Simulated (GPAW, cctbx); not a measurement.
# How far are the atoms of AgRuS2 from free atoms?

Aim: compute the bonding part of the density of AgRuS2, find which reflections carry it, and see how it biases an ordinary refinement.

The start was made by putting kin elements into a known structure type; the compound need not exist, or be stable, in this form. All numbers below are calculated.

### 1. Find the equilibrium geometry

The density hangs on the geometry, so cell and atoms are relaxed first, with the symmetry held. The cutoff is set higher than for the density because stress converges slowly with plane waves.

Settings: GPAW 26.7.0, PBE, 570 eV, 5×5×1 k-points (along the axes of the calculation cell), Fermi–Dirac width 0.05 eV, BFGS to 0.03 eV/Å.

```text
cell
1.0
     3.633000000    0.000000000    0.000000000
    -1.816500000    3.146270292    0.000000000
     0.000000000    0.000000000   15.143000000
Ag Ru S
2 2 4
Direct
0.333333333 0.666666667 0.250000000
0.666666667 0.333333333 0.750000000
0.000000000 0.000000000 0.000000000
0.000000000 0.000000000 0.500000000
0.333333333 0.666666667 0.079900000
0.666666667 0.333333333 0.579900000
0.666666667 0.333333333 0.920100000
0.333333333 0.666666667 0.420100000
```

```console
$ OMP_NUM_THREADS=1 mpirun -n 4 gpaw python run.py > gpaw.log
```

```text
BFGS:    0      -42.056734        1.269708
BFGS:    1      -42.095509        1.223960
BFGS:    2      -42.354576        0.792014
BFGS:    3      -42.491009        0.243311
BFGS:    4      -42.504161        0.088367
BFGS:    5      -42.505398        0.082231
BFGS:    6      -42.506283        0.055845
BFGS:    7      -42.506782        0.022135
cell  3.5383 3.5383 14.4486  90.00 90.00 120.00
volume 156.653 A^3, largest force 0.008 eV/A, largest stress 0.18 GPa
```

After 7 steps the volume has changed by -9.5 % and the energy by -0.450 eV; the largest stress left is 0.18 GPa. It took 1.8 min on 4 cores of Arm Neoverse V1 (shared host), peak memory 1 GiB.

Relaxed structure: P6_3/mmc (no. 194), a = 3.5383 Å, b = 3.5383 Å, c = 14.4486 Å, α = 90.00°, β = 90.00°, γ = 120.00°.

```csv
atom,mult.,x,y,z
Ag1,2,1/3,2/3,1/4
Ru1,2,0,0,0
S1,4,1/3,2/3,0.0843
```

### 2. The all-electron density

X-rays see the whole electron density, so the PAW density is rebuilt with its core regions. Subtracting spherical free atoms from the same code cancels the cores and leaves the deformation density Δρ, the part due to bonding.

Settings: PBE, 450 eV, 6×6×2 k-points (along the axes of the calculation cell), Fermi–Dirac width 0.05 eV; primitive cell of 8 atoms.

```console
$ OMP_NUM_THREADS=1 mpirun -n 4 gpaw python run.py > gpaw.log
```

```text
|iter:   1|       0s |  -44.508832 | +0.28 |       |
|iter:   2|       2s |  -43.940015 | -1.38 | -1.23 |
|iter:   3|       4s |  -42.443196 | -1.14 | -1.31 |
...
|iter:  10|      17s |  -42.302273c| -5.91 | -3.01 |
|iter:  11|      19s |  -42.302271c| -6.96 | -3.92 |
|iter:  12|      20s |  -42.302271c| -7.92c| -4.33c|
```

```text
grid (36, 36, 144)  electrons 246.000  moved by bonding 1.789 e
deformation density beyond 0.5 A of the nuclei: max 0.429, min -0.823 e/A^3
atom        x       y       z   Voronoi charge  moment
Ag1    0.3333  0.6667  0.2500      0.155       0.00
Ag2    0.6667  0.3333  0.7500      0.155       0.00
Ru3    0.0000  0.0000  0.0000      0.142       0.00
Ru4    0.0000  0.0000  0.5000      0.142       0.00
S 5    0.3333  0.6667  0.0843     -0.149       0.00
S 6    0.6667  0.3333  0.5843     -0.149       0.00
S 7    0.6667  0.3333  0.9157     -0.149       0.00
S 8    0.3333  0.6667  0.4157     -0.149       0.00
mean inner potential of superposed free atoms 17.323 V
total magnetic moment 0.000 muB
```

Deformation density in a plane through the shortest contact of the Ru atom at the origin, in 0.01 e/Å³ (clipped at ±99); x from -1.6 to 4.0 Å, y from 2.4 down to -2.4 Å:

```text
 -4  14   9   .   .  -8  -4  -1  -1  -1  -1   0   0   0   0   0
  1   8   1   .   .  -2  -3  -2  -1  -1  -1  -1   0   0   0   0
  1   2   2   6  13   9   2   0  -1  -1  -1  -1   0   0   0   0
  1   1   2   7   8   6   3   1   0  -1  -2  -1   1   1   0   0
  2   2   1  -4 -29 -14  -1   2   3   0  -5  -3   2   2   1   0
  5   6  -4   4   .  -3 -10  -1  10   6  -6   .   0   1   0   0
 13   9 -22 -73   .   . -63  -6  13   9   .   .  -8  -4  -2  -1
  9   7  -7  -3   . -12  -2   0   7   2  -4   .  -1  -2  -2  -1
  2   3   1  -3 -26 -18  -1   1   2   2   6  14  10   3   0  -1
 -1   0   1   4   7   8   5   1   1   2   6   6   5   3   1   0
 -1  -1   0   4  12  11   3   2   2   1  -3 -31 -18  -1   1   3
 -1  -1  -2  -3  -1   .  -4   5   7  -4   1   .   . -14  -3  10
 -1  -1  -2  -6   .   .   .  13  10 -19 -78   .   . -65  -8  12
```

Atoms in or within 0.15 Å of the plane: Ru (0.0, 0.0), Ru (2.6, -2.4), S (-0.2, 2.4), S (2.4, 0.0), S (0.2, -2.4) Å. Dots mark points within about 0.45 Å of a nucleus; large values next to them are atomic features.

S gains most (-0.15 e) and Ag loses most (+0.15 e), as electronegativity suggests. Such charges fall far short of formal ones, since overlapping free atoms already put density on their neighbours. Along the shortest contact from the Ru atom at the map's origin, Ru–S at 2.38 Å, Δρ is +0.07 e/Å³ at the midpoint and highest, +0.14, 1.48 Å from Ru (points within 0.5 Å of a nucleus left out): a modest build-up. At the midpoints of other shortest contacts it is +0.08 (Ag–S, 2.39 Å) and +0.01 (S–S, 3.18 Å) e/Å³. Point values carry grid noise of about 0.01 e/Å³. The run needed 12 iterations, 29 s.

### 3. From the density to structure factors

The Fourier components of Δρ, added to those of the free atoms, give the static X-ray structure factors; the Mott–Bethe relation turns them into the Fourier components V of the potential that fast electrons feel.

```text
static structure factors of the conventional cell: F in electrons, V (Mott-Bethe) in volts
   h  k  l      d  |F| table  |F| free   |F| DFT   change   |V| free  |V| DFT  change %
   0  0  2  7.2243    23.174    23.167    23.481    0.314     3.241    2.762    -14.8
   0  0  4  3.6122   133.886   133.715   133.320   -0.395     5.680    5.831      2.7
   1  0  0  3.0643     9.681     9.608     9.469   -0.139     0.167    0.129    -22.9
   1  0  1  2.9976    90.674    90.594    90.640    0.046     4.951    4.939     -0.2
   1  0  2  2.8210   100.814   100.621   100.318   -0.303     4.362    4.433      1.6
   1  0  3  2.5853    27.679    27.485    27.092   -0.393     0.292    0.215    -26.3
   0  0  6  2.4081    49.678    49.710    49.996    0.285     3.435    3.386     -1.4
   1  0  4  2.3367    42.511    42.512    42.277   -0.235     2.427    2.464      1.5
   1  0  5  2.1023    78.836    78.754    78.629   -0.125     3.727    3.743      0.4
   1  0  6  1.8934   116.925   116.870   116.457   -0.413     5.256    5.299      0.8
   0  0  8  1.8061   112.167   112.022   111.561   -0.461     3.899    3.943      1.1
   1  1  0  1.7691   165.380   165.341   164.855   -0.486     7.386    7.431      0.6
   1  1  2  1.7184    12.750    12.848    12.549   -0.299     1.075    1.101      2.4
   1  0  7  1.7119    73.962    73.925    73.799   -0.126     3.199    3.210      0.3
```

The largest X-ray change is -0.49 e on 110, 0.3 % of |F|. For electrons V goes as (Z − F)/g², so a change of F counts against Z − F, which is small at low angle and wherever the atoms' terms cancel: |V| of 103 moves by -26.3 % (0.29 to 0.21 V) against -1.4 % in |F|. The last three rows still change by up to 0.49 e; the table stops while the angles are still low. The tabulated Hartree–Fock atoms differ from the free DFT atoms by up to 0.19 e, so the choice of reference atom matters too.

### 4. How cheap can the run be?

Cutoff and k-mesh: one is changed at a time, to find what the result needs.

| run | ΔF 110 (e) | ΔF 008 (e) | ΔF 106 (e) | q(S) (e) | moved (e) | time |
| --- | --- | --- | --- | --- | --- | --- |
| 450 eV 6×6×2 | -0.486 | -0.461 | -0.413 | -0.149 | 1.789 | 29 s |
| 250 eV 6×6×2 | -0.500 | -0.478 | -0.431 | -0.149 | 1.920 | 14 s |
| 350 eV 6×6×2 | -0.494 | -0.467 | -0.419 | -0.148 | 1.799 | 25 s |
| 750 eV 6×6×2 | -0.484 | -0.461 | -0.414 | -0.148 | 1.797 | 59 s |
| 450 eV 3×3×1 | -0.529 | -0.529 | -0.408 | -0.166 | 1.824 | 12 s |
| 450 eV 4×4×1 | -0.495 | -0.451 | -0.418 | -0.146 | 1.806 | 14 s |

Within 0.01 e of the base on all three: 350 eV 6×6×2 and 750 eV 6×6×2. The largest error, 0.068 e, comes with 450 eV 3×3×1. Times are from shared hosts.

### 5. Refining ordinary atoms against data with bonding

Routine crystallography fits spherical atoms. To see the bias, intensities are simulated from tabulated atoms plus the DFT change ΔF, so that bonding alone can misfit (6650 reflections of the full sphere, merged to the counts below, to 0.45 Å, 1.5 % proportional noise plus counting noise, assumed isotropic U as listed, Δρ smeared by the mean U) and refined with cctbx over different ranges.

| range | data | R1 | GooF | U Ag1 (true 0.0086) | U Ru1 (true 0.0088) | U S1 (true 0.0125) | largest shift (Å) | Δρ max, min (e/Å³) |
| --- | --- | --- | --- | --- | --- | --- | --- | --- |
| all data | 397 | 0.0048 | 1.22 | 0.0086 | 0.0088 | 0.0125 | 0.0001 | 0.39, -0.44 |
| low resolution, d > 0.84 | 76 | 0.0045 | 1.61 | 0.0085 | 0.0088 | 0.0125 | 0.0009 | 0.23, -0.13 |
| high order, d < 0.75 | 294 | 0.0050 | 1.09 | 0.0086 | 0.0088 | 0.0125 | 0.0000 | 0.31, -0.34 |
| occupancies free, d > 0.7 | 123 | 0.0043 | 1.47 | 0.0086 | 0.0088 | 0.0125 | 0.0004 | 0.23, -0.22 |

With all data GooF is 1.22, diluted by the many high-angle data; the misfit shows at low resolution; the top residual peak lies 0.50 Å from Ru and 2.17 Å from S. No U is off by more than 3 s.u. at low resolution. With Ag1 held at 1 and the scale free, the other occupancies refine to Ru1 0.998(0.001) and S1 0.998(0.003), within three s.u. of full.

### 6. Answer

Bonding moves 1.79 e in the primitive cell of AgRuS2 and changes the structure factors of the conventional cell in the table above by at most 0.49 e (110, 0.3 %), and among reflections above 2 % of the strongest by up to 2.3 % (112). The shortest bond, Ru–S, has Δρ = +0.07 e/Å³ at its midpoint. Within 0.01 e of the base on all three: 350 eV 6×6×2 and 750 eV 6×6×2. The largest error, 0.068 e, comes with 450 eV 3×3×1. With all data GooF is 1.22, diluted by the many high-angle data. Limits: static density, frozen cores, no spin–orbit coupling.

[Outputs are excerpts: Python notices, other lines and further rows are left out; steps that failed or that the build refused (PBEsol, TPSS) are not shown.]

[Logs are printed without paths, hosts, clocks, repeated set-up lines and the standing remarks that a program may print on its own settings, such as how far it seeks lower states.]
